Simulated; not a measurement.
# Sr2C (built on the sites of a database entry of Be2C): cost and accuracy of phonon frequencies

Wanted: the same phonon run on Sr2C (built on the sites of a database entry of Be2C) at several levels of theory.

Program: an electronic-structure code. Level of theory: DFT PBEsol, scalar-relativistic, plane waves, PAW, in the first sound run; inputs show where later runs differ. Results are calculated unless marked as measured.

The structure was built from a prototype and need not be the compound's stable phase.

## Step 1: Starting point

The structure is cubic, space group Fm-3m (No. 225). Conventional cell: a = 7.251 Å, b = 7.251 Å, c = 7.251 Å, α = 90.00°, β = 90.00°, γ = 90.00°. Nearest to Sr lie 4 C at 3.14 Å. Nearest to C lie 8 Sr at 3.14 Å. Farther neighbours are not listed.

## Step 2: Relaxation, k-mesh 10×10×10

The cell and atoms are relaxed, since residual forces and stress would shift the frequencies.

The input, input.yaml:

```yaml
crystal:
  lattice:
    - [0.0, 3.62562, 3.62562]
    - [3.62562, 0.0, 3.62562]
    - [3.62562, 3.62562, 0.0]
  atoms:
    - { symbol: Sr, position: [0.25, 0.25, 0.25] }
    - { symbol: Sr, position: [0.75, 0.75, 0.75] }
    - { symbol: C, position: [0.0, 0.0, 0.0] }
kpoints:
  mp_grid: { grid: [10, 10, 10] }
hamiltonian:
  xc: pbesol
scf:
  occupations: { method: gaussian, width: 0.1 }
output:
  forces: true
  stress: true
  eigenvalues: true
relax:
  adjacent_minimum: "off"
  f_tol: 0.005
  max_steps: 80
  cell: { stress_tol: 0.05 }
```

The run is started by

```sh
dft run input.yaml --threads 8 --pin off --max-ram 14336MiB --backend cpu --events-out ev --progress --plain --runs-dir out
```

Numbers of over 12 decimals in the logs are rounded to 6 here.

Output:

```text
Engine: dft, aarch64-unknown-linux-gnu
Pseudopotentials: kind: paw
Pseudopotential: Sr, paw, valence charge 10, recommended cutoff 420 eV (normal), Sr.paw
Pseudopotential: C, paw, valence charge 4, recommended cutoff 420 eV (normal), C.paw
Functional definition: PBEsol
  exchange = pbesol_x
  correlation = pbesol_c
Crystal: 3 atoms, lattice volume = 95.318 Å³
Basis set: ecut = 420 eV, 1837 PW (Γ), exchange–correlation on 72×72×72 points (8 copies of the dense FFT grid, shifted against one another)
Bands: 16, of which v1, the nominal top of the filled ones, is band 12 counted from 1 (11 counted from 0)
Symmetry: 48 space group operations
Space group: Fm-3m (ITA 225), of the structure as read, at distance tolerance 4.6e-5 Å
k-points: 47 of 1000
Non-local potential: Sr, projectors of the file, l = 0: 3, l = 1: 2, l = 2: 2
Non-local potential: C, projectors of the file, l = 0: 2, l = 1: 2, l = 2: 1
PAW form: soft (Blöchl's): semilocal exchange-correlation on the pseudo side does not see the compensation charge
PAW frozen core: Sr, regenerated for the run's functional, and the local potential with it (the file was generated under x = pbe(κ = 0.804, μ = 0.219515), c = pbe(β = 0.066725))
PAW frozen core: C, regenerated for the run's functional, and the local potential with it (the file was generated under x = pbe(κ = 0.804, μ = 0.219515), c = pbe(β = 0.066725))
PAW one-centre angular grid: Sr, 110 points (default); XC on 64 Gauss nodes
PAW one-centre angular grid: C, 110 points (default); XC on 64 Gauss nodes
Initial density: superposition of atomic densities (neutral atoms: chi_scale 0, normalization atom), corrected by the library's trained network
Initial wavefunctions: pseudopotential atomic-orbital guess
Functional: x = pbesol(κ = 0.804, μ = 0.123457), c = pbesol(β = 0.046)
SCF iter   1: F=—  HF=-7228.833804 eV  |F-HF|=—  |Δ(HF+E_count)|=         —  Δρ=5.48e-3  dr2=5.10e-2  ethr=1.77e-3  ⟨swp⟩=9.8  Hψ=5177  notcnv=0
preconditioner: auto → Kerker (q_TF=auto, 2.168 Å⁻¹)  [metal: Δε(μ)=0.045 eV  Ē_g=4.549 eV  σ=0.100 eV  W_gap=0.25  n_scr=14 (ndim 8)  ℏωp=10.8 eV  f_vac=0.000  D(μ)=0.84/eV (n_scr^D=0)]
SCF iter   2: F=—  HF=-7228.828271 eV  |F-HF|=—  |Δ(HF+E_count)|=   5.53e-3  Δρ=1.62e-3  dr2=4.46e-3  ethr=2.12e-4  ⟨swp⟩=2.0  Hψ=1235  notcnv=0
preconditioner: auto → none  [insulator: Δε(μ)=0.115 eV  Ē_g=4.618 eV  σ=0.100 eV  W_gap=0.57  n_scr=14 (ndim 8)  ℏωp=10.8 eV  f_vac=0.000  D(μ)=0.59/eV (n_scr^D=0)  ε∞_Penn≈6.4]
SCF iter   3: F=—  HF=-7228.828304 eV  |F-HF|=—  |Δ(HF+E_count)|=   3.32e-5  Δρ=6.92e-4  dr2=5.38e-4  ethr=1.86e-5  ⟨swp⟩=2.0  Hψ=912  notcnv=0
SCF iter   4: F=—  HF=-7228.828494 eV  |F-HF|=—  |Δ(HF+E_count)|=   1.89e-4  Δρ=1.31e-4  dr2=1.59e-5  ethr=2.24e-6  ⟨swp⟩=2.0  Hψ=858  notcnv=0
SCF iter   5: F=—  HF=-7228.828502 eV  |F-HF|=—  |Δ(HF+E_count)|=   7.84e-6  Δρ=2.37e-5  dr2=2.81e-7  ethr=6.63e-8  ⟨swp⟩=2.8  Hψ=1242  notcnv=0
SCF iter   6: F=-7228.828502 eV  HF=-7228.828502 eV  |F-HF|=3.36e-9  |Δ(HF+E_count)|=   1.97e-7  Δρ=2.84e-6  dr2=6.37e-9  ethr=4.17e-10  ⟨swp⟩=7.1  Hψ=4322  notcnv=0
SCF 1 converged in 6 iterations: F = -7228.828502 eV  dr2 = 6.37e-9
  greatest PAW one-centre occupation: 0.987 electrons in one spin orbital (limit 2), on the Sr atom at site 1 (counted from 0), in its partial waves of l = 0
relax step   1: F+E_penalty+E_count = -7228.82850186 eV  Δ(F+E_penalty+E_count) = +0.000e0 eV  max|allowed force component| = 7.401e-17 eV/Å  Δτ_max = 0.0000 Å  P = -6.387 GPa  Ω = 95.318 Å³  (6 SCF iters, dr2 threshold 1.00e-7 eV, accepted)
Crystal: 3 atoms, lattice volume = 82.047 Å³
Basis set: ecut = 420 eV, 1639 PW (Γ), exchange–correlation on 72×72×72 points (8 copies of the dense FFT grid, shifted against one another)
Initial density: handed on by an earlier stage of this run
Initial wavefunctions: those handed on with the density
iter 1 solved again at ethr=9.19e-4 eV; its pass at ethr=3.10e-3 eV (dr2=2.21e-1 eV) is discarded
SCF iter   1: F=—  HF=-7229.297924 eV  |F-HF|=—  |Δ(HF+E_count)|=         —  Δρ=1.05e-2  dr2=2.20e-1  ethr=9.19e-4  ⟨swp⟩=1.0  Hψ=5910  notcnv=0
preconditioner: auto → none  [insulator: Δε(μ)=0.203 eV  Ē_g=13.745 eV  σ=0.100 eV  W_gap=0.84  n_scr=14 (ndim 8)  ℏωp=18.3 eV  f_vac=0.000  D(μ)=0.17/eV (n_scr^D=0)  ε∞_Penn≈2.8]
SCF iter   2: F=—  HF=-7229.366466 eV  |F-HF|=—  |Δ(HF+E_count)|=   6.85e-2  Δρ=2.07e-2  dr2=7.97e-1  ethr=9.18e-4  ⟨swp⟩=3.1  Hψ=1235  notcnv=0  recentre
SCF iter   3: F=—  HF=-7229.266190 eV  |F-HF|=—  |Δ(HF+E_count)|=   1.00e-1  Δρ=2.93e-3  dr2=1.57e-2  ethr=9.18e-4  ⟨swp⟩=2.3  Hψ=1457  notcnv=0
SCF iter   4: F=—  HF=-7229.266513 eV  |F-HF|=—  |Δ(HF+E_count)|=   3.23e-4  Δρ=2.63e-3  dr2=1.33e-2  ethr=6.55e-5  ⟨swp⟩=2.0  Hψ=931  notcnv=0
SCF iter   5: F=—  HF=-7229.265724 eV  |F-HF|=—  |Δ(HF+E_count)|=   7.89e-4  Δρ=1.77e-3  dr2=6.98e-3  ethr=5.55e-5  ⟨swp⟩=1.0  Hψ=752  notcnv=0
SCF iter   6: F=—  HF=-7229.264807 eV  |F-HF|=—  |Δ(HF+E_count)|=   9.18e-4  Δρ=4.02e-4  dr2=3.28e-4  ethr=2.91e-5  ⟨swp⟩=2.0  Hψ=840  notcnv=0
SCF iter   7: F=—  HF=-7229.264762 eV  |F-HF|=—  |Δ(HF+E_count)|=   4.46e-5  Δρ=6.07e-5  dr2=6.47e-6  ethr=1.37e-6  ⟨swp⟩=2.0  Hψ=859  notcnv=0
SCF iter   8: F=—  HF=-7229.264766 eV  |F-HF|=—  |Δ(HF+E_count)|=   3.45e-6  Δρ=4.74e-6  dr2=1.34e-8  ethr=1.25e-9  ⟨swp⟩=6.0  Hψ=4378  notcnv=0
SCF iter   9: F=-7229.264766 eV  HF=-7229.264766 eV  |F-HF|=1.97e-10  |Δ(HF+E_count)|=  9.82e-11  Δρ=9.79e-7  dr2=3.59e-10  ethr=5.59e-11  ⟨swp⟩=2.0  Hψ=2274  notcnv=0
SCF 2 converged in 9 iterations: F = -7229.264766 eV  dr2 = 3.59e-10
relax step   2: F+E_penalty+E_count = -7229.26476555 eV  Δ(F+E_penalty+E_count) = -4.363e-1 eV  max|allowed force component| = 2.020e-16 eV/Å  Δτ_max = 0.0000 Å  P = -3.667 GPa  Ω = 82.047 Å³  energy of the carried Pulay correction = +4.698e-3 eV  (9 SCF iters, dr2 threshold 3.00e-7 eV, accepted)
Crystal: 3 atoms, lattice volume = 70.068 Å³
Basis set: ecut = 420 eV, 1363 PW (Γ), exchange–correlation on 72×72×72 points (8 copies of the dense FFT grid, shifted against one another)
iter 1 solved again at ethr=1.20e-3 eV; its pass at ethr=3.10e-3 eV (dr2=2.87e-1 eV) is discarded
SCF iter   1: F=—  HF=-7229.421109 eV  |F-HF|=—  |Δ(HF+E_count)|=         —  Δρ=1.39e-2  dr2=2.92e-1  ethr=1.20e-3  ⟨swp⟩=1.0  Hψ=5705  notcnv=0
preconditioner: auto → none  [insulator: Δε(μ)=0.105 eV  Ē_g=13.860 eV  σ=0.100 eV  W_gap=0.53  n_scr=14 (ndim 8)  ℏωp=19.8 eV  f_vac=0.000  D(μ)=0.23/eV (n_scr^D=0)  ε∞_Penn≈3.0]
SCF iter   2: F=—  HF=-7229.382794 eV  |F-HF|=—  |Δ(HF+E_count)|=   3.83e-2  Δρ=5.34e-3  dr2=4.25e-2  ethr=1.20e-3  ⟨swp⟩=2.1  Hψ=1094  notcnv=0
SCF iter   3: F=—  HF=-7229.377467 eV  |F-HF|=—  |Δ(HF+E_count)|=   5.33e-3  Δρ=1.45e-3  dr2=1.34e-3  ethr=1.77e-4  ⟨swp⟩=1.9  Hψ=945  notcnv=0
SCF iter   4: F=—  HF=-7229.377628 eV  |F-HF|=—  |Δ(HF+E_count)|=   1.61e-4  Δρ=4.78e-4  dr2=3.96e-4  ethr=5.59e-6  ⟨swp⟩=1.9  Hψ=1102  notcnv=0
SCF iter   5: F=—  HF=-7229.377584 eV  |F-HF|=—  |Δ(HF+E_count)|=   4.48e-5  Δρ=2.15e-4  dr2=8.58e-5  ethr=1.65e-6  ⟨swp⟩=1.0  Hψ=752  notcnv=0
SCF iter   6: F=—  HF=-7229.377577 eV  |F-HF|=—  |Δ(HF+E_count)|=   6.71e-6  Δρ=1.19e-5  dr2=2.08e-7  ethr=1.25e-9  ⟨swp⟩=6.2  Hψ=4683  notcnv=0
SCF iter   7: F=-7229.377577 eV  HF=-7229.377577 eV  |F-HF|=6.96e-9  |Δ(HF+E_count)|=   2.20e-9  Δρ=2.71e-6  dr2=1.22e-8  ethr=8.68e-10  ⟨swp⟩=3.0  Hψ=2480  notcnv=0
SCF 3 converged in 7 iterations: F = -7229.377577 eV  dr2 = 1.22e-8
relax step   3: F+E_penalty+E_count = -7229.37757699 eV  Δ(F+E_penalty+E_count) = -1.128e-1 eV  max|allowed force component| = 4.132e-16 eV/Å  Δτ_max = 0.0000 Å  P = +1.416 GPa  Ω = 70.068 Å³  energy of the carried Pulay correction = +9.589e-3 eV  (7 SCF iters, dr2 threshold 3.00e-7 eV, accepted)
[...]
relax step   4: F+E_penalty+E_count = -7229.38657922 eV  Δ(F+E_penalty+E_count) = -9.002e-3 eV  max|allowed force component| = 1.696e-16 eV/Å  Δτ_max = 0.0000 Å  P = -0.243 GPa  Ω = 73.038 Å³  energy of the carried Pulay correction = +8.311e-3 eV  (6 SCF iters, dr2 threshold 3.00e-7 eV, accepted)
[...]
relax step   5: F+E_penalty+E_count = -7229.38713379 eV  Δ(F+E_penalty+E_count) = -5.546e-4 eV  max|allowed force component| = 3.084e-16 eV/Å  Δτ_max = 0.0000 Å  P = -0.015 GPa  Ω = 72.588 Å³  energy of the carried Pulay correction = +8.502e-3 eV  (5 SCF iters, dr2 threshold 1.47e-7 eV, accepted)
[...]
relax step   6: F+E_penalty+E_count = -7229.38439016 eV  Δ(F+E_penalty+E_count) = +2.744e-3 eV  max|allowed force component| = 1.696e-16 eV/Å  Δτ_max = 0.0000 Å  P = -0.083 GPa  Ω = 72.588 Å³  stress off target by 8.32e-2 GPa  SCF on the basis re-selected at this cell (its energy is not comparable with the rows above)  (6 SCF iters)
[...]
relax step   7: F+E_penalty+E_count = -7229.38449687 eV  Δ(F+E_penalty+E_count) = -1.067e-4 eV  max|allowed force component| = 2.498e-16 eV/Å  Δτ_max = 0.0000 Å  P = -0.002 GPa  Ω = 72.432 Å³  energy of the carried Pulay correction = +6.531e-5 eV  (5 SCF iters, dr2 threshold 1.73e-8 eV, accepted)
iter 1 solved again at ethr=1.23e-7 eV; its pass at ethr=3.10e-3 eV (dr2=2.95e-5 eV) is discarded
SCF iter   1: F=—  HF=-7229.384423 eV  |F-HF|=—  |Δ(HF+E_count)|=         —  Δρ=5.13e-6  dr2=5.42e-9  ethr=1.23e-7  ⟨swp⟩=4.6  Hψ=7717  notcnv=0
eigensolver tolerance schedule: the retry pair's looser diagonalisation over-reported the residual by 5439.67 of it (diagonalisation noise at 0.27 of the residual, at the tolerance the schedule requests for it); recorded, not acted on — ethr = c·dr2/N_el stays at c = 1.0e-1
preconditioner: auto → Kerker (q_TF=auto, 2.270 Å⁻¹)  [metal: Δε(μ)=0.005 eV  Ē_g=13.809 eV  σ=0.100 eV  W_gap=0.03  n_scr=14 (ndim 8)  ℏωp=19.5 eV  f_vac=0.000  D(μ)=1.44/eV (n_scr^D=8)]
SCF iter   2: F=—  HF=-7229.384422 eV  |F-HF|=—  |Δ(HF+E_count)|=   9.15e-7  Δρ=2.72e-6  dr2=2.71e-9  ethr=2.26e-11  ⟨swp⟩=3.1  Hψ=1648  notcnv=0
SCF iter   3: F=—  HF=-7229.384422 eV  |F-HF|=—  |Δ(HF+E_count)|=   1.54e-9  Δρ=8.85e-7  dr2=6.67e-10  ethr=1.13e-11  ⟨swp⟩=1.4  Hψ=777  notcnv=0
SCF iter   4: F=—  HF=-7229.384422 eV  |F-HF|=—  |Δ(HF+E_count)|=  2.73e-12  Δρ=3.72e-7  dr2=1.79e-10  ethr=2.78e-12  ⟨swp⟩=2.0  Hψ=941  notcnv=0
SCF iter   5: F=-7229.384422 eV  HF=-7229.384422 eV  |F-HF|=3.64e-12  |Δ(HF+E_count)|=  9.09e-12  Δρ=1.12e-7  dr2=9.28e-12  ethr=1.00e-12  ⟨swp⟩=6.2  Hψ=4345  notcnv=0
SCF 8 converged in 5 iterations: F = -7229.384422 eV  dr2 = 9.28e-12
relax step   8: F+E_penalty+E_count = -7229.38442181 eV  Δ(F+E_penalty+E_count) = +7.506e-5 eV  max|allowed force component| = 2.313e-16 eV/Å  Δτ_max = 0.0000 Å  P = -0.003 GPa  Ω = 72.432 Å³  stress off target by 2.81e-3 GPa  SCF on the basis re-selected at this cell (its energy is not comparable with the rows above)  (5 SCF iters)
basis re-selected at this cell: Δ(F+E_penalty+E_count) = +7.506e-5 eV, ΔP = -0.001 GPa vs the last step (what re-selecting the basis moved, of the pressure what is left beyond the Pulay correction that the steps carried, after the strain that the cell walked since its last selection, with what the two solves' SCF thresholds leave and, on support functions, any second-order correction that the steps lacked; it is no m [...]
SCF converged after 5 iterations
Free energy (F): -7229.384422 eV
Harris-Foulkes:  -7229.384422 eV  (|F-HF|=3.64e-12)
Internal energy: -7229.377225 eV  (E = F + TS)
E sigma→0 (E₀):  -7229.380823 eV
Entropy (-TS):   -0.007197 eV (-2.399 meV/atom)
Fermi energy:    8.629908 eV
--- Per-component energies (eV) ---
  E_band       = -159.901075
  E_kinetic    = 575.041664
  E_local      = -1322.179487  (includes V_loc(G=0)·N_el)
  E_nonlocal   = 433.520757
  E_hartree    = 311.960034
  E_xc         = -390.515514
  E_vxc        = -381.820491  (∫ρ·V_xc dr)
  E_paw        = -5383.188697  (= ΣΔE_a)
  E_vpaw       = -88.383558  (= ΣTr[D̂ρ^β])
  E_aug_tail   = 0.000003  (compensation charges beyond the density's cutoff)
  E_ewald      = -1454.305779
  E_core_change = 0.289795  (= ΣΔE_core)
  E_smearing   = -0.007197  (= −TS)
  E_closure    = -0.000000  (closes the sum)
  Σ components = -7229.384422   (vs F -7229.384422, Δ=0.00e0)
--- Forces (eV/Å), atoms counted from 1 ---
  atom   1  Sr    -0.00000000     0.00000000     0.00000000
  atom   2  Sr     0.00000000    -0.00000000    -0.00000000
  atom   3  C     -0.00000000     0.00000000     0.00000000
  max |Σ_I F_I| component: 1.02e-16 eV/Å
--- Stress (GPa, compression-positive) ---
       -0.002811      -0.000000      -0.000000
       -0.000000      -0.002811       0.000000
       -0.000000       0.000000      -0.002811
  P = ⅓ Tr σ = -0.0028 GPa (-0.028 kbar)
--- Band table (eV; the first three rows and the last of 47) ---
  k-point 0: bands = [... 8 lower, 0.3446, 7.1153, 7.1153, 7.1153, 8.6302, 9.8651, 9.8651, 13.9451]
  k-point 1: bands = [... 8 lower, 0.4072, 6.9165, 7.1859, 7.1859, 9.0988, 9.9580, 9.9580, 13.4887]
  k-point 2: bands = [... 8 lower, 0.5657, 6.7096, 7.3826, 7.3826, 10.0411, 10.2283, 10.2283, 12.6881]
  k-point 46: bands = [... 8 lower, 1.0266, 7.2262, 7.8466, 8.4972, 8.7694, 11.2419, 11.3494, 12.6844]
--- Relaxed structure (6 steps of the walk, 6 accepted, 2 SCFs on fresh bases) ---
  F+E_penalty+E_count = -7229.38442181 eV   max|allowed force component| = 2.313e-16 eV/Å   (the final SCF, on the basis selected at the relaxed cell)
  cell:  # Å, volume = 72.4318 Å³
    - [0, 3.308515, 3.308515]
    - [3.308515, 0, 3.308515]
    - [3.308515, 3.308515, 0]
  atoms:
    - { symbol: Sr, position: [0.250000, 0.250000, 0.250000] }
    - { symbol: Sr, position: [0.75, 0.75, 0.75] }
    - { symbol: C, position: [0, 0, 0] }
```

The job ended after 8.6 s (8 threads of Arm Neoverse N1, shared host; peak memory 0.47 GiB; 60 s of CPU time).

The steps of the relaxation:

```
step  energy less that of the first step (eV)  largest force component (eV/Å)  pressure (GPa)  volume (Å³)
   1                                   0.0000                          0.0000           -6.39        95.32
   2                                  -0.4363                          0.0000           -3.67        82.05
   3                                  -0.5491                          0.0000            1.42        70.07
   4                                  -0.5581                          0.0000           -0.24        73.04
   5                                  -0.5586                          0.0000           -0.02        72.59
  6*                                  -0.5559                          0.0000           -0.08        72.59
   7                                  -0.5560                          0.0000            0.00        72.43
  8*                                  -0.5559                          0.0000            0.00        72.43
```

Relaxation steps marked * repeat the geometry before them on a plane-wave basis chosen anew for their cell, so energy and pressure can jump there.

Forces are held to the 48 operations that the run works with; a distortion that breaks them can't arise in this run.

```
conventional cell, symmetrised  before  after   change
                         a (Å)   7.251  6.617   -8.7 %
                         b (Å)   7.251  6.617   -8.7 %
                         c (Å)   7.251  6.617   -8.7 %
              volume (Å³/atom)   31.77  24.14  -24.0 %
```

Final coordinates:

```cif
data_structure
_symmetry_space_group_name_H-M 'P 1'
_symmetry_Int_Tables_number 1
_cell_length_a 4.6789
_cell_length_b 4.6789
_cell_length_c 4.6789
_cell_angle_alpha 60.000
_cell_angle_beta 60.000
_cell_angle_gamma 60.000
_cell_volume 72.43
loop_
_atom_site_label
_atom_site_type_symbol
_atom_site_fract_x
_atom_site_fract_y
_atom_site_fract_z
_atom_site_occupancy
Sr1 Sr 0.25000 0.25000 0.25000 1
Sr2 Sr 0.75000 0.75000 0.75000 1
C3 C 0.00000 0.00000 0.00000 1
```

Numbers from this step:

```yaml
pressure: -0.002811 GPa
volume_per_atom: 24.14 Å³
gap_on_the_k_mesh: 0 eV
```

In this step the volume went from 31.77 to 24.14 Å³/atom.

## Step 3: Relaxation, k-mesh 12×12×12

The relaxation is repeated from its end, on the mesh and smearing that suit the cell and gap now reached.

input.yaml, the sections that differ from step 2:

```yaml
crystal:
  lattice:
    - [0.0, 3.3085154113, 3.3085154113]
    - [3.3085154113, 0.0, 3.3085154113]
    - [3.3085154113, 3.3085154113, 0.0]
  atoms:
    - { symbol: Sr, position: [0.25, 0.25, 0.25] }
    - { symbol: Sr, position: [0.75, 0.75, 0.75] }
    - { symbol: C, position: [0.0, 0.0, 0.0] }
kpoints:
  mp_grid: { grid: [12, 12, 12] }
output:
  forces: true
  stress: true
  eigenvalues: true
  write_density: true
  write_potential: true
  elf: true
  volumetric_format: npy
# hamiltonian, scf, relax: as in step 2
```

Output:

```text
[...]
Crystal: 3 atoms, lattice volume = 72.432 Å³
Basis set: ecut = 420 eV, 1411 PW (Γ), exchange–correlation on 64×64×64 points (8 copies of the dense FFT grid, shifted against one another)
Bands: 16, of which v1, the nominal top of the filled ones, is band 12 counted from 1 (11 counted from 0)
Symmetry: 48 space group operations
[...]
k-points: 72 of 1728
[...]
--- Relaxed structure (1 steps of the walk, 1 accepted, 1 SCFs on fresh bases) ---
[...]
cell:  # Å, volume = 72.4318 Å³
    - [0.0, 3.3085154113, 3.3085154113]
    - [3.3085154113, 0.0, 3.3085154113]
    - [3.3085154113, 3.3085154113, 0.0]
  atoms:
    - { symbol: Sr, position: [0.25, 0.25, 0.25] }
    - { symbol: Sr, position: [0.75, 0.75, 0.75] }
    - { symbol: C, position: [0.0, 0.0, 0.0] }
[key lines of the parts left out:]
SCF converged after 6 iterations
Free energy (F): -7229.384568 eV
Fermi energy:    8.630657 eV
P = ⅓ Tr σ = -0.0083 GPa (-0.083 kbar)
```

Elapsed: 3.4 s, on 8 threads; peak memory 0.44 GiB; 23 s of CPU time.

Little changed from the start: no atom moved by 0.005 Å and no cell edge by 0.1 %.

This step gave:

* pressure: -0.008285 GPa

In this step the volume went from 24.14 to 24.14 Å³/atom.

## Step 4: Tight relaxation

Phonons need a cell at rest on their own settings, so the relaxation is repeated with tight tolerances on forces and stress on the k mesh and occupations of the first response run.

input.yaml, the sections that differ from step 3:

```yaml
scf:
  occupations: { method: methfessel_paxton, width: 0.2 }
output:
  forces: true
  stress: true
  eigenvalues: true
relax:
  adjacent_minimum: "off"
  f_tol: 0.001
  max_steps: 60
  cell: { stress_tol: 0.01 }
# crystal, kpoints, hamiltonian: as in step 3
```

Output:

```text
[...]
Crystal: 3 atoms, lattice volume = 72.432 Å³
Basis set: ecut = 420 eV, 1411 PW (Γ), exchange–correlation on 64×64×64 points (8 copies of the dense FFT grid, shifted against one another)
Bands: 16, of which v1, the nominal top of the filled ones, is band 12 counted from 1 (11 counted from 0)
Symmetry: 48 space group operations
[...]
k-points: 72 of 1728
[...]
--- Relaxed structure (1 steps of the walk, 1 accepted, 1 SCFs on fresh bases) ---
[...]
cell:  # Å, volume = 72.4318 Å³
    - [0.0, 3.3085154113, 3.3085154113]
    - [3.3085154113, 0.0, 3.3085154113]
    - [3.3085154113, 3.3085154113, 0.0]
  atoms:
    - { symbol: Sr, position: [0.25, 0.25, 0.25] }
    - { symbol: Sr, position: [0.75, 0.75, 0.75] }
    - { symbol: C, position: [0.0, 0.0, 0.0] }
[key lines of the parts left out:]
SCF converged after 7 iterations
Free energy (F): -7229.379111 eV
Fermi energy:    8.630238 eV
P = ⅓ Tr σ = 0.0063 GPa (0.063 kbar)
```

Run time: 3 s. Hardware: 8 threads; peak memory 0.44 GiB.

Little changed from the start: no atom moved by 0.005 Å and no cell edge by 0.1 %.

This step gave:

* pressure: 0.006350 GPa

The forces vanish by symmetry and the pressure is 0.006 GPa, within the tolerances set. The cell now holds 24.14 Å³/atom.

[end of part 1 of 4]

[Logs are printed without paths, hosts, clocks, repeated set-up lines and the standing remarks that a program may print on its own settings, such as how far it seeks lower states.]

[Hosts, paths, dates, database ids (printed as entryN), source tags and the programs' standing remarks are cut or masked in the printed files.]
